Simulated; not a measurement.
## Simulated STM of Rh(111)-(2x2)-Fe surface alloy

Wanted: filled- and empty-state images of Rh(111)-(2x2)-Fe surface alloy.

Method: plane-wave DFT, PBE, built-in PAW, in the first sound run; inputs show where later runs differ.

## Step 1: The structure

The cell holds 16 atoms: 15 Rh and 1 Fe. Its edges and angles: a = 5.374 Å, b = 5.374 Å, c = 23.882 Å, α = 90.0°, β = 90.0°, γ = 60.0°. Vacuum lies along c.

## Step 2: Relaxing the slab

The structure is relaxed first, because levels and dipoles at a surface follow the positions of the outer atoms.

Input file input.yaml:

```yaml
crystal:
  lattice:
    - [5.374011537, 0.0, 0.0]
    - [2.6870057685, 4.6540305113, 0.0]
    - [0.0, 0.0, 23.8817930688]
  atoms:
    - { symbol: Rh, position: [0.0, 0.0, 0.3559196739] }
    - { symbol: Rh, position: [0.0, 0.5, 0.3559196739] }
    - { symbol: Rh, position: [0.5, 0.0, 0.3559196739] }
    - { symbol: Rh, position: [0.5, 0.5, 0.3559196739] }
    - { symbol: Rh, position: [0.16666667, 0.16666667, 0.4477859343] }
    - { symbol: Rh, position: [0.16666667, 0.66666667, 0.4477859343] }
    - { symbol: Rh, position: [0.66666667, 0.16666667, 0.4477859343] }
    - { symbol: Rh, position: [0.66666667, 0.66666667, 0.4477859343] }
    - { symbol: Rh, position: [0.33333333, 0.33333333, 0.5396521948] }
    - { symbol: Rh, position: [0.33333333, 0.83333333, 0.5396521948] }
    - { symbol: Rh, position: [0.83333333, 0.33333333, 0.5396521948] }
    - { symbol: Rh, position: [0.83333333, 0.83333333, 0.5396521948] }
    - { symbol: Rh, position: [0.0, 0.0, 0.6315184553] }
    - { symbol: Rh, position: [0.0, 0.5, 0.6315184553] }
    - { symbol: Rh, position: [0.5, 0.0, 0.6315184553] }
    - { symbol: Fe, position: [0.5, 0.5, 0.6440803261], spin: 3.0 }
magnetization:
  spin_polarized: true
kpoints:
  mp_grid: { grid: [6, 6, 1] }
hamiltonian:
  xc: pbe
scf:
  occupations: { method: fermi_dirac, width: 0.1 }
  convergence: { dr2_threshold: 1.0e-08 }
efield:
  axis: 3
  dipole_correction: true
  ramp_position: 0.97
  ramp_width: 0.06
relax:
  f_tol: 0.015
  max_steps: 90
  constraints: [{ sites: [0, 1, 2, 3, 4, 5, 6, 7] }]
output:
  write_potential: true
  write_density: true
  volumetric_format: npy
```

On the command line:

```console
$ dft run input.yaml --threads 4 --pin off --max-ram 12288MiB --backend cpu --events-out ev --progress --plain --runs-dir out
```

Numbers of over 12 decimals in the logs are rounded to 6 here.

The program printed:

```text
Engine: dft, aarch64-unknown-linux-gnu
Pseudopotentials: kind: paw
Pseudopotential: Rh, paw, valence charge 17, recommended cutoff 420 eV (normal), Rh.paw
Pseudopotential: Fe, paw, valence charge 16, recommended cutoff 420 eV (normal), Fe.paw
Functional definition: PBE
  parameter kappa = 0.804
  parameter beta = 0.066725
  exchange = pbe_x(kappa = kappa, mu = beta*pi^2/3)
  correlation = pbe_c(beta = beta)
Crystal: 16 atoms, lattice volume = 597.303 Å³
Basis set: ecut = 420 eV, 11581 PW (Γ), exchange–correlation on 72×72×320 points (8 copies of the dense FFT grid, shifted against one another)
Bands: 165, of which v1, the nominal top of the filled ones, is band 136 counted from 1 (135 counted from 0)
Symmetry: 6 space group operations
k-points: 7 of 36 (time reversal used)
Non-local potential: Rh, projectors of the file, l = 0: 3, l = 1: 2, l = 2: 2, l = 3: 1
Non-local potential: Fe, projectors of the file, l = 0: 3, l = 1: 2, l = 2: 3, l = 3: 1
PAW form: soft (Blöchl's): semilocal exchange-correlation on the pseudo side does not see the compensation charge
PAW one-centre angular grid: Rh, 590 points (default); XC on 64 Gauss nodes
PAW one-centre angular grid: Fe, 590 points (default); XC on 64 Gauss nodes
Initial density: superposition of atomic densities (neutral atoms: chi_scale 0, normalization atom)
Starting moments: Σ|m| = 3 μB on 1 of 16 sites
Initial wavefunctions: pseudopotential atomic-orbital guess
Functional: x = pbe(κ = 0.804, μ = 0.219515), c = pbe(β = 0.066725)
SCF iter   1: F=—  HF=-100524.100503 eV  |F-HF|=—  |Δ(HF+E_count)|=         —  Δρ=3.31e-2 (↑3.29e-2 ↓3.31e-2)  dr2=2.96e1  dr2_m=2.22e-1  M=3.205 μB ∫|m|=3.622 μB  β_m=1.00  ethr=3.10e-3  p=-0.000 e·Å  D=-1.73e-8 V/Å  ΔV_dip=0.00 eV  dr2_dipole=1.75e0  V_vac-E_F(+/−)=5.83/5.83 eV  ⟨swp⟩=7.6  Hψ=9614  notcnv=0  defer=27
Mixer restart at iter 1: flushing history
efield: sawtooth ramp at fractional position 0.9700 (set: `efield.ramp_position`, or a place that a band, a saddle search or an elastic batch's reference lends), width 0.0600; the density the first Hamiltonian is built on has a dipole p = -0.000 e·Å; the dipole correction subtracts the counter field D = -1.73e-8 V/Å, which shifts the + side's vacuum level by +0.00 eV against the − side's; the planar-averaged density in the ramp window peaks in size at 8.2e-6 e/Å³
preconditioner: auto → LDOS  [metal: Δε(μ)=0.007 eV  Ē_g=5.650 eV  σ=0.100 eV  W_gap=0.02  n_scr=126 (ndim 8)  ℏωp=18.2 eV  f_vac=0.569  D(μ)=22.64/eV (n_scr^D=174)]
spin=Collinear: LDOS preconditioning applied to the charge; magnetization (m = ρ↑ − ρ↓) channel mixes plain (no charge-response kernel on spin).
SCF iter   2: F=—  HF=-100518.266952 eV  |F-HF|=—  |Δ(HF+E_count)|=    5.83e0  Δρ=1.44e-2 (↑1.43e-2 ↓1.44e-2)  dr2=5.62e0  dr2_m=2.25e-2  M=3.305 μB ∫|m|=3.891 μB  β_m=0.39  ethr=3.10e-3  p=0.001 e·Å  D=3.97e-4 V/Å  ΔV_dip=-0.01 eV  dr2_dipole=6.02e-1  V_vac-E_F(+/−)=5.61/5.62 eV  ⟨swp⟩=2.2  Hψ=4148  notcnv=0  defer=71
density mixer auto → msr1: a metal under ldos (density of states about μ 2.89 of a free-electron gas's, 126 screened modes)
SCF iter   3: F=—  HF=-100517.565578 eV  |F-HF|=—  |Δ(HF+E_count)|=   7.01e-1  Δρ=5.36e-3 (↑5.36e-3 ↓5.26e-3)  dr2=4.85e-1  dr2_m=6.09e-3  M=3.423 μB ∫|m|=4.149 μB  β_m=0.55  ethr=2.07e-3  p=0.011 e·Å  D=3.43e-3 V/Å  ΔV_dip=-0.08 eV  dr2_dipole=3.00e-2  V_vac-E_F(+/−)=5.38/5.46 eV  ⟨swp⟩=2.1  Hψ=3649  notcnv=0  defer=71
SCF iter   4: F=—  HF=-100517.661001 eV  |F-HF|=—  |Δ(HF+E_count)|=   9.54e-2  Δρ=1.92e-3 (↑1.73e-3 ↓1.92e-3)  dr2=7.29e-2  dr2_m=4.58e-3  M=3.503 μB ∫|m|=4.298 μB  β_m=0.62  ethr=1.79e-4  p=0.019 e·Å  D=5.61e-3 V/Å  ΔV_dip=-0.13 eV  dr2_dipole=2.86e-4  V_vac-E_F(+/−)=5.14/5.28 eV  ⟨swp⟩=2.0  Hψ=3923  notcnv=0  defer=88
SCF iter   5: F=—  HF=-100517.673097 eV  |F-HF|=—  |Δ(HF+E_count)|=         —  Δρ=8.90e-4 (↑8.72e-4 ↓8.90e-4)  dr2=1.46e-2  dr2_m=2.41e-3  M=3.559 μB ∫|m|=4.414 μB  β_m=0.62  ethr=2.69e-5  p=0.026 e·Å  D=7.93e-3 V/Å  ΔV_dip=-0.19 eV  dr2_dipole=1.93e-4  V_vac-E_F(+/−)=5.02/5.21 eV  ⟨swp⟩=2.1  Hψ=4177  notcnv=0  defer=90
SCF iter   6: F=—  HF=-100517.674091 eV  |F-HF|=—  |Δ(HF+E_count)|=   9.94e-4  Δρ=4.54e-4 (↑4.54e-4 ↓4.38e-4)  dr2=1.47e-3  dr2_m=8.11e-4  M=3.571 μB ∫|m|=4.470 μB  β_m=0.69  ethr=5.41e-6  p=0.028 e·Å  D=8.52e-3 V/Å  ΔV_dip=-0.20 eV  dr2_dipole=4.50e-5  V_vac-E_F(+/−)=4.98/5.18 eV  ⟨swp⟩=2.7  Hψ=3903  notcnv=0  defer=90
SCF iter   7: F=—  HF=-100517.674807 eV  |F-HF|=—  |Δ(HF+E_count)|=   7.16e-4  Δρ=3.41e-4 (↑3.41e-4 ↓3.26e-4)  dr2=7.88e-4  dr2_m=5.11e-4  M=3.584 μB ∫|m|=4.519 μB  β_m=0.77  ethr=5.42e-7  p=0.028 e·Å  D=8.57e-3 V/Å  ΔV_dip=-0.20 eV  dr2_dipole=1.62e-5  V_vac-E_F(+/−)=4.97/5.18 eV  ⟨swp⟩=2.7  Hψ=4087  notcnv=0  defer=90
SCF iter   8: F=—  HF=-100517.675138 eV  |F-HF|=—  |Δ(HF+E_count)|=   3.31e-4  Δρ=2.12e-4 (↑2.12e-4 ↓1.83e-4)  dr2=1.90e-4  dr2_m=1.86e-4  M=3.600 μB ∫|m|=4.601 μB  β_m=0.87  ethr=2.91e-7  p=0.029 e·Å  D=8.85e-3 V/Å  ΔV_dip=-0.21 eV  dr2_dipole=6.72e-6  V_vac-E_F(+/−)=4.96/5.17 eV  ⟨swp⟩=2.3  Hψ=4198  notcnv=0  defer=91
SCF iter   9: F=—  HF=-100517.675327 eV  |F-HF|=—  |Δ(HF+E_count)|=   1.89e-4  Δρ=1.29e-4 (↑1.17e-4 ↓1.29e-4)  dr2=2.09e-4  dr2_m=3.23e-5  M=3.611 μB ∫|m|=4.686 μB  β_m=0.78  ethr=7.03e-8  p=0.029 e·Å  D=8.92e-3 V/Å  ΔV_dip=-0.21 eV  dr2_dipole=4.13e-6  V_vac-E_F(+/−)=4.95/5.17 eV  ⟨swp⟩=2.6  Hψ=4620  notcnv=0  defer=91
SCF iter  10: F=—  HF=-100517.675320 eV  |F-HF|=—  |Δ(HF+E_count)|=   6.68e-6  Δρ=6.67e-5 (↑6.33e-5 ↓6.67e-5)  dr2=8.35e-5  dr2_m=1.75e-5  M=3.610 μB ∫|m|=4.715 μB  β_m=0.76  ethr=7.03e-8  p=0.029 e·Å  D=8.93e-3 V/Å  ΔV_dip=-0.21 eV  dr2_dipole=1.28e-5  V_vac-E_F(+/−)=4.95/5.17 eV  ⟨swp⟩=2.1  Hψ=4286  notcnv=0  defer=91
SCF iter  11: F=—  HF=-100517.675332 eV  |F-HF|=—  |Δ(HF+E_count)|=   1.12e-5  Δρ=4.41e-5 (↑3.89e-5 ↓4.41e-5)  dr2=1.38e-5  dr2_m=8.12e-6  M=3.605 μB ∫|m|=4.725 μB  β_m=0.85  ethr=3.08e-8  p=0.029 e·Å  D=8.86e-3 V/Å  ΔV_dip=-0.21 eV  dr2_dipole=7.36e-8  V_vac-E_F(+/−)=4.96/5.17 eV  ⟨swp⟩=2.4  Hψ=3695  notcnv=0  defer=90
SCF iter  12: F=—  HF=-100517.675341 eV  |F-HF|=—  |Δ(HF+E_count)|=   9.74e-6  Δρ=3.84e-5 (↑3.84e-5 ↓2.53e-5)  dr2=1.18e-5  dr2_m=3.34e-6  M=3.602 μB ∫|m|=4.743 μB  β_m=0.80  ethr=5.09e-9  p=0.029 e·Å  D=8.88e-3 V/Å  ΔV_dip=-0.21 eV  dr2_dipole=3.47e-7  V_vac-E_F(+/−)=4.96/5.17 eV  ⟨swp⟩=2.7  Hψ=4871  notcnv=0  defer=91
[...]
SCF iter   7: F=—  HF=-100517.898444 eV  |F-HF|=—  |Δ(HF+E_count)|=   1.09e-6  Δρ=8.41e-6 (↑8.41e-6 ↓7.24e-6)  dr2=3.07e-6  dr2_m=9.26e-8  M=3.160 μB ∫|m|=4.800 μB  β_m=0.63  ethr=2.64e-9  p=0.017 e·Å  D=5.26e-3 V/Å  ΔV_dip=-0.13 eV  dr2_dipole=2.94e-7  V_vac-E_F(+/−)=5.05/5.17 eV  ⟨swp⟩=2.2  Hψ=3678  notcnv=0  defer=91
SCF iter   8: F=—  HF=-100517.898444 eV  |F-HF|=—  |Δ(HF+E_count)|=   2.59e-7  Δρ=4.06e-6 (↑3.89e-6 ↓4.06e-6)  dr2=2.28e-7  dr2_m=6.77e-8  M=3.160 μB ∫|m|=4.800 μB  β_m=0.67  ethr=1.13e-9  p=0.017 e·Å  D=5.27e-3 V/Å  ΔV_dip=-0.13 eV  dr2_dipole=5.36e-8  V_vac-E_F(+/−)=5.05/5.17 eV  ⟨swp⟩=2.5  Hψ=3567  notcnv=0  defer=91
SCF iter   9: F=—  HF=-100517.898444 eV  |F-HF|=—  |Δ(HF+E_count)|=   1.26e-7  Δρ=3.34e-6 (↑3.34e-6 ↓2.57e-6)  dr2=3.53e-8  dr2_m=4.10e-8  M=3.161 μB ∫|m|=4.800 μB  β_m=0.80  ethr=8.42e-11  p=0.017 e·Å  D=5.27e-3 V/Å  ΔV_dip=-0.13 eV  dr2_dipole=6.84e-10  V_vac-E_F(+/−)=5.05/5.17 eV  ⟨swp⟩=2.6  Hψ=4906  notcnv=0  defer=91
SCF iter  10: F=—  HF=-100517.898444 eV  |F-HF|=—  |Δ(HF+E_count)|=   2.64e-8  Δρ=1.80e-6 (↑1.57e-6 ↓1.80e-6)  dr2=3.17e-8  dr2_m=1.05e-8  M=3.161 μB ∫|m|=4.799 μB  β_m=0.77  ethr=1.30e-11  p=0.017 e·Å  D=5.28e-3 V/Å  ΔV_dip=-0.13 eV  dr2_dipole=1.84e-9  V_vac-E_F(+/−)=5.05/5.17 eV  ⟨swp⟩=2.7  Hψ=4944  notcnv=0  defer=91
SCF iter  11: F=—  HF=-100517.898444 eV  |F-HF|=—  |Δ(HF+E_count)|=   1.38e-8  Δρ=1.47e-6 (↑1.47e-6 ↓9.39e-7)  dr2=1.83e-8  dr2_m=5.38e-9  M=3.162 μB ∫|m|=4.798 μB  β_m=0.68  ethr=1.17e-11  p=0.017 e·Å  D=5.28e-3 V/Å  ΔV_dip=-0.13 eV  dr2_dipole=1.02e-9  V_vac-E_F(+/−)=5.05/5.17 eV  ⟨swp⟩=2.2  Hψ=4007  notcnv=0  defer=91
SCF iter  12: F=—  HF=-100517.898444 eV  |F-HF|=—  |Δ(HF+E_count)|=   1.63e-9  Δρ=1.29e-6 (↑6.61e-7 ↓1.29e-6)  dr2=1.25e-8  dr2_m=4.42e-9  M=3.162 μB ∫|m|=4.798 μB  β_m=0.84  ethr=6.74e-12  p=0.017 e·Å  D=5.28e-3 V/Å  ΔV_dip=-0.13 eV  dr2_dipole=1.46e-9  V_vac-E_F(+/−)=5.05/5.17 eV  ⟨swp⟩=2.6  Hψ=4295  notcnv=0  defer=91
SCF iter  13: F=-100517.898444 eV  HF=-100517.898444 eV  |F-HF|=7.52e-9  |Δ(HF+E_count)|=   7.32e-9  Δρ=7.72e-7 (↑4.02e-7 ↓7.72e-7)  dr2=9.83e-9  dr2_m=9.76e-10  M=3.162 μB ∫|m|=4.798 μB  ethr=3.69e-12  p=0.017 e·Å  D=5.27e-3 V/Å  ΔV_dip=-0.13 eV  dr2_dipole=1.14e-9  V_vac-E_F(+/−)=5.05/5.17 eV  ⟨swp⟩=8.6  Hψ=14035  notcnv=0
SCF 4 converged in 13 iterations: F = -100517.898444 eV  dr2 = 9.83e-9
relax step   4: F+E_penalty+E_count = -100517.89844416 eV  Δ(F+E_penalty+E_count) = -5.094e-3 eV  max|allowed force component| = 1.444e-2 eV/Å  Δτ_max = 0.0461 Å  (13 SCF iters, accepted)
NSCF: frozen V_eff on 7 k-points
the band table was solved once a step of the walk had ended and its energy, with any forces and stress, was formed, with the checks that follow a solve (10556 applications of the Hamiltonian). They found nothing against the state; the energy, forces and stress were not computed again (output.eigenvalues in the input reference)
WARN: The output density's exchange-correlation potential varies sharply where the density is thin. Do not read a vacuum level from v_tot or v_xc, or from such a field of the output density. On a cell that repeats whose density bears no net charge and no dipole along the vacuum's axis use v_es (v_loc + v_h of the components); under efield.dipole_correction with no amplitude use v_es + v_field, which holds any externa [...]
SCF converged after 13 iterations
Magnetization: 3.1620 μB (137.0810 up, 133.9190 down)
Absolute magnetization: 4.7910 μB (∫|ρ↑−ρ↓|, with the PAW one-centre terms)
Spin contamination: 1.4193 ħ² per cell (⟨S²⟩ above its minimum at these occupations)
Per-site moments (μB) at R_I (Å): [(-0.076284, 1.108390), (-0.076284, 1.108390), (-0.076284, 1.108390), (-0.122895, 1.108390), (-0.131212, 1.108390), (-0.049281, 1.108390), (-0.049281, 1.108390), (-0.049281, 1.108390), (0.062538, 1.088108), (0.062538, 1.088108), (0.062538, 1.088108), (0.00928308, 1.102665), (0.168823, 1.102665), (0.168823, 1.102665), (0.168823, 1.102665), (3.104596, 1.088108)]
Free energy (F): -100517.898444 eV
Harris-Foulkes:  -100517.898444 eV  (|F-HF|=7.52e-9)
Internal energy: -100517.052679 eV  (E = F + TS)
E sigma→0 (E₀):  -100517.475562 eV
Entropy (-TS):   -0.845765 eV (-52.860 meV/atom)
Fermi energy:    4.867731 eV
Dipole field:    D = 0.005249 V/Å  (p = 0.017325 e·Å, saw-weighted, corrected)
Work function:   Φ+ = 5.0476 eV   Φ− = 5.1729 eV
Levels:          The Fermi level and band energies are counted from a zero that moves with the ramp; work functions are not
--- Per-component energies (eV) ---
  E_band       = -6114.744639
  E_kinetic    = 8932.102559
  E_local      = -460797.315653  (includes V_loc(G=0)·N_el)
  E_nonlocal   = 5554.103748
  E_hartree    = 224442.193155
  E_xc         = -3433.912558
  E_vxc        = -4312.968306  (∫ρ·V_xc dr)
  E_paw        = -55176.346085  (= ΣΔE_a)
  E_vpaw       = -4375.305306  (= ΣTr[D̂ρ^β])
  E_aug_tail   = 0.013678  (compensation charges beyond the density's cutoff)
  E_efield     = 0.000045  (sawtooth field / dipole correction)
  E_vefield    = 0.229986  (∫n·V_field dr)
  E_ewald      = 179962.108433
  E_smearing   = -0.845765  (= −TS)
  E_closure    = 0.000000  (closes the sum)
  Σ components = -100517.898444   (vs F -100517.898444, Δ=0.00e0)
--- Forces (eV/Å), atoms counted from 1 ---
  atom   1  Rh     0.03416331     0.01972419     0.05183262
  atom   2  Rh    -0.00000000    -0.03944839     0.05183262
  atom   3  Rh    -0.03416331     0.01972419     0.05183262
  atom   4  Rh     0.00000000    -0.00000000     0.03614721
  atom   5  Rh     0.00000000    -0.00000000    -0.36323328
  atom   6  Rh     0.02421110    -0.01397829     0.07135135
  atom   7  Rh     0.00000000     0.02795657     0.07135135
  atom   8  Rh    -0.02421110    -0.01397829     0.07135135
  atom   9  Rh     0.00160509     0.00092670    -0.00355649
  atom  10  Rh    -0.00000000    -0.00185340    -0.00355649
  atom  11  Rh    -0.00160509     0.00092670    -0.00355649
  atom  12  Rh     0.00000000     0.00000000     0.00256817
  atom  13  Rh     0.00038785     0.00022392    -0.01444087
  atom  14  Rh    -0.00000000    -0.00044785    -0.01444087
  atom  15  Rh    -0.00038785     0.00022392    -0.01444087
  atom  16  Fe    -0.00000000    -0.00000000     0.00897703
  max |Σ_I F_I| component: 1.89e-5 eV/Å
--- Band table (eV; the first three rows and the last of 14) ---
  k-point 0 ↑: bands = [... 132 lower, 5.1557, 5.2383, 5.2383, 5.2664, 5.3430, 5.3430, 5.5113, 5.5221, ... 25 higher]
  k-point 1 ↑: bands = [... 132 lower, 4.9792, 5.0013, 5.0637, 5.1409, 5.2008, 5.2155, 5.2649, 5.3055, ... 25 higher]
  k-point 2 ↑: bands = [... 132 lower, 4.4494, 4.4811, 4.5206, 4.6210, 4.7383, 4.7992, 4.8607, 4.8656, ... 25 higher]
  k-point 6 ↓: bands = [... 132 lower, 4.7038, 4.7378, 4.7495, 4.8353, 4.8874, 4.9109, 5.0755, 5.0910, ... 25 higher]
--- Relaxed structure (4 steps of the walk, 4 accepted, 0 SCFs on fresh bases) ---
  F+E_penalty+E_count = -100517.89844416 eV   max|allowed force component| = 1.444e-2 eV/Å
  atoms:
    - { symbol: Rh, position: [0.0, 0.0, 0.355920] }
    - { symbol: Rh, position: [0.0, 0.5, 0.355920] }
    - { symbol: Rh, position: [0.5, 0.0, 0.355920] }
    - { symbol: Rh, position: [0.500000, 0.5, 0.355920] }
    - { symbol: Rh, position: [0.166667, 0.166667, 0.447786] }
    - { symbol: Rh, position: [0.166667, 0.666667, 0.447786] }
    - { symbol: Rh, position: [0.666667, 0.166667, 0.447786] }
    - { symbol: Rh, position: [0.666667, 0.666667, 0.447786] }
    - { symbol: Rh, position: [0.334103, 0.334103, 0.540296] }
    - { symbol: Rh, position: [0.334103, 0.831793, 0.540296] }
    - { symbol: Rh, position: [0.831793, 0.334103, 0.540296] }
    - { symbol: Rh, position: [0.833333, 0.833333, 0.540036] }
    - { symbol: Rh, position: [-0.000708422, -0.000708422, 0.631386] }
    - { symbol: Rh, position: [-0.000708422, 0.501417, 0.631386] }
    - { symbol: Rh, position: [0.501417, -0.000708422, 0.631386] }
    - { symbol: Fe, position: [0.500000, 0.5, 0.629847] }
```

Elapsed: 5 min, on 4 threads of Arm Neoverse V1, shared host; peak memory 2.5 GiB; 19 min of CPU time.

Relaxation path:

```tsv
step	energy less that of the first step (eV)	largest force component (eV/Å)
1	0.0000	1.0630
2	-0.1835	0.5450
3	-0.2180	0.2201
4	-0.2231	0.0144
```

Forces are held to the 6 operations that the run works with; a distortion that breaks them can't arise in this run.

The atoms that moved most (Å):

```tsv
atom	dx	dy	dz	length
Fe16	0.000	0.000	-0.340	0.340
Rh9	0.006	0.004	0.015	0.017
Rh10	0.000	-0.007	0.015	0.017
Rh11	-0.006	0.004	0.015	0.017
Rh12	0.000	0.000	0.009	0.009
Rh15	0.006	-0.003	-0.003	0.007
Rh13	-0.006	-0.003	-0.003	0.007
Rh14	0.000	0.007	-0.003	0.007
```

This step gave:

- energy at zero smearing: -100517.4756 eV
- total moment: 3.162 μB
- work function, upper face: 5.048 eV
- work function, lower face: 5.173 eV
- dipole along the normal: 0.01733 e·Å
- step between the vacuum levels: -0.1253 eV

Site moment by atom:

```tsv
atom	site moment (μB)
Rh1	-0.08
Rh2	-0.08
Rh3	-0.08
Rh4	-0.12
Rh5	-0.13
Rh6	-0.05
Rh7	-0.05
Rh8	-0.05
Rh9	0.06
Rh10	0.06
Rh11	0.06
Rh12	0.01
Rh13	0.17
Rh14	0.17
Rh15	0.17
Fe16	3.10
```

The relaxation took 4 steps and lowered the energy by 0.22 eV; the largest force on the free atoms ends at 0.014 eV/Å.

The work function of the upper face is 5.05 eV.

(Continued in part 2 of 4.)

[Logs are printed without paths, hosts, clocks, repeated set-up lines and the standing remarks that a program may print on its own settings, such as how far it seeks lower states.]

[Hosts, paths, dates, database ids (printed as entryN), source tags and the programs' standing remarks are cut or masked in the printed files.]
